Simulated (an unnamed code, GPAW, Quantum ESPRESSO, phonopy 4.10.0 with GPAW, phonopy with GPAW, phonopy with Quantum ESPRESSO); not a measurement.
# LiZnBr3 (Pm-3m): converging finite-displacement phonons, part 2 of 2

Wanted: convergence of finite-displacement phonons of LiZnBr3 (Pm-3m).

Quantum ESPRESSO 7.5; DFT PBE, scalar-relativistic, plane waves, JTH PAW pseudopotentials (first level; the others are named where they enter).

So far, highest optical zone-centre mode (no LO-TO term) (cm⁻¹): step 5 (force constants by phonopy, Quantum ESPRESSO PBE (own cell)) 146; step 10 (force constants by phonopy, shift 0.001 Å, PBE, phonopy 4.10.0 with GPAW) 146; step 13 (from forces to phonons, shift 0.005 Å, PBE, phonopy 4.10.0 with GPAW) 146; step 16 (from forces to phonons, shift 0.05 Å, PBE, phonopy 4.10.0 with GPAW) 146; step 19 (force constants by phonopy, shift 0.1 Å, PBE, phonopy 4.10.0 with GPAW) 148.

The structure was built from a prototype and need not be the compound's stable phase.

## (20) Side by side: Quantum ESPRESSO PBE JTH PAW 50 (own cell) and GPAW PBE 650, shift 0.1 A (continued)

Optical modes, paired by symmetry label. Frequencies side by side, by row:

```tsv
q (reciprocal lattice)	mode	Quantum ESPRESSO PBE JTH PAW 50 (own cell) (cm⁻¹)	GPAW PBE 650, shift 0.1 A (cm⁻¹)
0 0 0	1	-177.6	-177.3
0 0 0	2	-177.6	-177.3
0 0 0	3	-177.6	-177.3
0 0 0	4	-27.96	-25.26
0 0 0	5	-27.96	-25.26
0 0 0	6	-27.96	-25.26
0 0 0	7	-21.77	33.3
0 0 0	8	-21.77	33.3
0 0 0	9	-21.77	33.3
0 0 0	13	146.1	148.3
0 0 0	14	146.1	148.3
0 0 0	15	146.1	148.3
```

The largest difference on the solved modes is 55.1 cm⁻¹, 31 % of the first level's largest frequency in size, on a mode that goes from 22i to 33 cm⁻¹.

## (21) Displaced cells, shift 0.2 Å

Input file forces.py:

```python
import os
import numpy as np
from ase.io import read, write
from gpaw import GPAW, PW, FermiDirac
from glob import glob
from ase.parallel import parprint, world

def calculator(label):
    return GPAW(mode=PW(650), xc='PBE', kpts={'size': (6, 6, 6), 'gamma': True}, occupations=FermiDirac(0.1),
                convergence={'forces': 1e-4, 'density': 1e-7}, maxiter=200, txt=label + '.txt')

forces = []
for name in sorted(glob('POSCAR-*')):
    atoms = read(name, format='vasp')
    atoms.calc = calculator(name.replace('POSCAR', 'disp'))
    forces.append(atoms.get_forces())
    parprint(name, 'energy', round(atoms.get_potential_energy(), 6), 'eV  largest force', round(float(abs(forces[-1]).max()), 5), 'eV/A', flush=True)
if world.rank == 0:
    np.save('forces.npy', np.array(forces))
```

Input file POSCAR:

```
Li Zn Br
 1.0000000000000000
     5.2158419999999994    0.0000000000000000    0.0000000000000000
     0.0000000000000000    5.2158419999999994    0.0000000000000000
     0.0000000000000000    0.0000000000000000    5.2158419999999994
 Li  Zn  Br 
   1   1   3
Direct
  0.0000000000000000  0.0000000000000000  0.0000000000000000
  0.5000000000000000  0.5000000000000000  0.5000000000000000
  0.5000000000000000  0.5000000000000000  0.0000000000000000
  0.5000000000000000  0.0000000000000000  0.5000000000000000
  0.0000000000000000  0.5000000000000000  0.5000000000000000
```

Input file displace.py:

```python
import phonopy
from phonopy.interface.calculator import read_crystal_structure, write_supercells_with_displacements

cell, info = read_crystal_structure('POSCAR', interface_mode='vasp')
ph = phonopy.Phonopy(cell, supercell_matrix=[1, 1, 1], primitive_matrix='P')
ph.generate_displacements(distance=0.2)
write_supercells_with_displacements('vasp', ph.supercell, ph.supercells_with_displacements)
ph.save('phonopy_disp.yaml')
print(len(ph.supercells_with_displacements), 'displaced supercells of', len(ph.supercell), 'atoms')
```

Command:

```bash
$ python displace.py
$ mpirun -n 4 gpaw python forces.py
```

The largest force components lie between 0.15 and 0.70 eV/Å.

## (22) Force constants by phonopy, shift 0.2 Å

Input file phonons.py:

```python
import numpy as np
import phonopy

ph = phonopy.load('phonopy_disp.yaml', produce_fc=False, is_nac=False)
f = np.load('forces.npy')
ph.forces = f - f.mean(axis=1, keepdims=True)
ph.produce_force_constants()
ph.symmetrize_force_constants()
ph.run_qpoints([[0, 0, 0]])
print('THz', np.round(ph.qpoints.frequencies[0], 3))
ph.set_irreps([0, 0, 0], degeneracy_tolerance=0.05)
ph.show_irreps()
```

Command:

```bash
$ python phonons.py
```

The highest optical mode goes from 146 cm⁻¹ in the first run to 156 cm⁻¹ in the same cell.

## (23) The two compared: Quantum ESPRESSO PBE JTH PAW 50 (own cell) and GPAW PBE 650, shift 0.2 A

Numbers from this step:

| Quantity | Value |
| --- | --- |
| root-mean-square difference | 36.37 cm⁻¹ |
| largest difference | 71.89 cm⁻¹ |

Optical modes, paired by symmetry label. Frequencies side by side, by row:

```tsv
q (reciprocal lattice)	mode	Quantum ESPRESSO PBE JTH PAW 50 (own cell) (cm⁻¹)	GPAW PBE 650, shift 0.2 A (cm⁻¹)
0 0 0	1	-177.6	-176.1
0 0 0	2	-177.6	-176.1
0 0 0	3	-177.6	-176.1
0 0 0	4	-27.96	-24.08
0 0 0	5	-27.96	-24.08
0 0 0	6	-27.96	-24.08
0 0 0	7	-21.77	50.12
0 0 0	8	-21.77	50.12
0 0 0	9	-21.77	50.12
0 0 0	13	146.1	156.4
0 0 0	14	146.1	156.4
0 0 0	15	146.1	156.4
```

The largest difference on the solved modes is 71.9 cm⁻¹, 40 % of the first level's largest frequency in size, on a mode that goes from 22i to 50 cm⁻¹.

## (24) All levels side by side

Results are set side by side.

Optical modes at the zone centre, no LO-TO term. Levels:

```tsv
level	volume (Å³/atom)	highest (cm⁻¹)	median (cm⁻¹)	lowest optical (cm⁻¹)	imaginary modes
Quantum ESPRESSO PBE JTH PAW 50 (own cell)	28.38	146.1	-24.9	-177.6	9
GPAW PBE 650, shift 0.02 A	28.38	145.8	-0.6	-177.7	6
GPAW PBE 650, shift 0.001 A	28.38	145.7	-0.9	-177.7	6
GPAW PBE 650, shift 0.005 A	28.38	145.7	-0.8	-177.7	6
GPAW PBE 650, shift 0.05 A	28.38	146.3	0.6	-177.6	6
GPAW PBE 650, shift 0.1 A	28.38	148.3	4	-177.3	6
GPAW PBE 650, shift 0.2 A	28.38	156.4	13	-176.1	6
```

The highest mode spans 145.7 to 156.4 cm⁻¹ over the rows.

## (25) Results

```json
{
 "space group after relaxation": "Pm-3m",
 "highest and lowest optical mode, Quantum ESPRESSO PBE JTH PAW 50 (own cell)": "146 and -178 cm⁻¹",
 "highest and lowest optical mode, GPAW PBE 650, shift 0.02 A": "146 and -178 cm⁻¹",
 "highest and lowest optical mode, GPAW PBE 650, shift 0.001 A": "146 and -178 cm⁻¹",
 "highest and lowest optical mode, GPAW PBE 650, shift 0.005 A": "146 and -178 cm⁻¹",
 "highest and lowest optical mode, GPAW PBE 650, shift 0.05 A": "146 and -178 cm⁻¹",
 "highest and lowest optical mode, GPAW PBE 650, shift 0.1 A": "148 and -177 cm⁻¹",
 "highest and lowest optical mode, GPAW PBE 650, shift 0.2 A": "156 and -176 cm⁻¹",
 "highest optical zone-centre mode (no LO-TO term) (first level)": "146.1 cm⁻¹"
}
```

In words: Beside shift 0.02 A, shift 0.001 A and shift 0.005 A hold all modes within the tolerance of 2 cm⁻¹, while shift 0.2 A moves one by 25.6 cm⁻¹. Against the plane-wave reference shift 0.02 A misses by 13 % of its largest frequency in size (root mean square), an offset that the series doesn't resolve (program, basis, potentials). With Quantum ESPRESSO PBE the optical modes of LiZnBr3 at the zone centre run from 178i to 146 cm⁻¹, so the structure is a saddle point at this level. Without the LO-TO term the highest polar mode is the transverse one. Every level has imaginary modes at the zone centre, so this structure is a saddle point. All members share one cell. Only the limit of small shifts gives harmonic frequencies; anharmonic terms grow as the square of the shift, soonest in soft modes. Linewidths and thermal expansion are left out. The structure is a hypothetical one, built on a prototype. The electrons are smeared by 0.1 eV in the forces, which acts like an electron temperature; in a metal or semimetal, modes can move by several per cent with it and with the k mesh.

[Host names and launcher messages were left out of these logs when they were recorded.]

[Logs are printed without paths, hosts, clocks, repeated set-up lines and the standing remarks that a program may print on its own settings, such as how far it seeks lower states.]

[Hosts, paths, dates, database ids (printed as entryN), source tags and the programs' standing remarks are cut or masked in the printed files.]
